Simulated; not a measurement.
**What do other settings change for bare Al-Cu alloy nanowire along [110] (46 atoms)?**

The cell holds 46 atoms: 23 Cu and 23 Al. Its edges and angles: a = 21.150 Å, b = 20.455 Å, c = 5.357 Å, α = 90.0°, β = 90.0°, γ = 90.0°. It derives from Al (fcc) and Cu. Hexagon section of size parameter 6.53 Å cut from fcc Al (a = 4.05 Å) along [110], 2 periods, 9 Å of vacuum, 23 atoms Cu at random; minimised with a classical potential (one cell length free). Vacuum lies along a and b. The structure repeats along c.

Geometry: as built.

Reference run: Kohn-Sham DFT, PBE, PAW (set soft_2), plane waves, cutoff 420 eV, k-mesh 1×1×4, fermi-dirac smearing of 0.1 eV.

```
r.m.s. force component                           : 0.2257 eV/Å
spacing of highest filled and lowest empty level : 0.0682 eV
SCF cycles                                       : 12
time                                             : 95 s on 4 threads of AMD EPYC 9R14 (Zen 4), shared host
```

Variants, in no order:
A. Γ point alone
B. cutoff 350 eV
C. dispersion D4

**Question.** Rank the variants by how far their forces lie from the reference's, least first.

B, C, A.

| variant | Δ force, r.m.s. (meV/Å) | share of r.m.s. force (%) |
| --- | --- | --- |
| B. cutoff 350 eV | 2.57 | 1.14 |
| C. dispersion D4 | 63.4 | 28.1 |
| A. Γ point alone | 228 | 101 |

The cell is under 6 Å thick along one periodic direction, so every atom has periodic images of itself close by, which move with it and show among its neighbours and in g(r).

[Logs are printed without paths, hosts, clocks, repeated set-up lines and the standing remarks that a program may print on its own settings, such as how far it seeks lower states.]

[Hosts, paths, dates, database ids (printed as entryN), source tags and the programs' standing remarks are cut or masked in the printed files.]
